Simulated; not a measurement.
The system is Ag wire along [100], 24 atoms a period.

The cell holds 24 atoms: 24 Ag. Cell: a = 17.175 Å, b = 17.175 Å, c = 3.828 Å, α = 90.0°, β = 90.0°, γ = 90.0°. Vacuum lies along a and b. The structure's axis is c.

```xyz
24
Lattice="17.1750 0.0000 0.0000 0.0000 17.1750 0.0000 0.0000 0.0000 3.8280" Properties=species:S:1:pos:R:3
Ag    3.3370    7.5321    0.0000
Ag    5.3969    5.3969    0.0000
Ag    5.3812    9.6766    0.0000
Ag    7.5321    3.3370    0.0000
Ag    7.5185    7.5185    0.0000
Ag    7.4984   11.7938    0.0000
Ag    9.6766    5.3812    0.0000
Ag    9.6565    9.6565    0.0000
Ag    9.6429   13.8380    0.0000
Ag   11.7938    7.4984    0.0000
Ag   11.7781   11.7781    0.0000
Ag   13.8380    9.6429    0.0000
Ag    3.3370    9.6429    1.9140
Ag    5.3812    7.4984    1.9140
Ag    5.3969   11.7781    1.9140
Ag    7.4984    5.3812    1.9140
Ag    7.5185    9.6565    1.9140
Ag    7.5321   13.8380    1.9140
Ag    9.6429    3.3370    1.9140
Ag    9.6565    7.5185    1.9140
Ag    9.6766   11.7938    1.9140
Ag   11.7781    5.3969    1.9140
Ag   11.7938    9.6766    1.9140
Ag   13.8380    7.5321    1.9140
```

Method: DFT PBE, plane waves, PAW; bands of a perfect wire; PAW set soft_1. Run with cutoff 420 eV, 1×1×21 k-mesh, Fermi-Dirac occupations, smearing width 0.05 eV, PAW set soft 1.

Question: What does the calculation give for the electronic bands?

An even count of 456 valence electrons could fill 228 bands, but bands overlap in energy here, so the system is a metal. Of the bands kept, 3 cross the Fermi level on this path.

Electronic bands along the path, in eV, zero at the Fermi level; # counts the bands kept:

```csv
point,#56,#57,#58,#59,#60,#61,#62,#63
Γ,-1.40,-1.40,-1.37,-0.77,-0.60,0.39,0.39,0.64
halfway,-0.84,-0.84,-0.28,-0.06,0.27,0.72,1.02,1.07
Z,-0.78,-0.78,-0.22,-0.22,0.39,0.39,0.66,0.66
```

Cost of the run (SCF, bands and DOS, PBE, Ag, 24 atoms, k-mesh 1×1×21, cutoff 420 eV): 12 min of wall time on 4 threads of Arm Neoverse V1, shared host.

[Logs are printed without paths, hosts, clocks, repeated set-up lines and the standing remarks that a program may print on its own settings, such as how far it seeks lower states.]

[Hosts, paths, dates, database ids (printed as entryN), source tags and the programs' standing remarks are cut or masked in the printed files.]
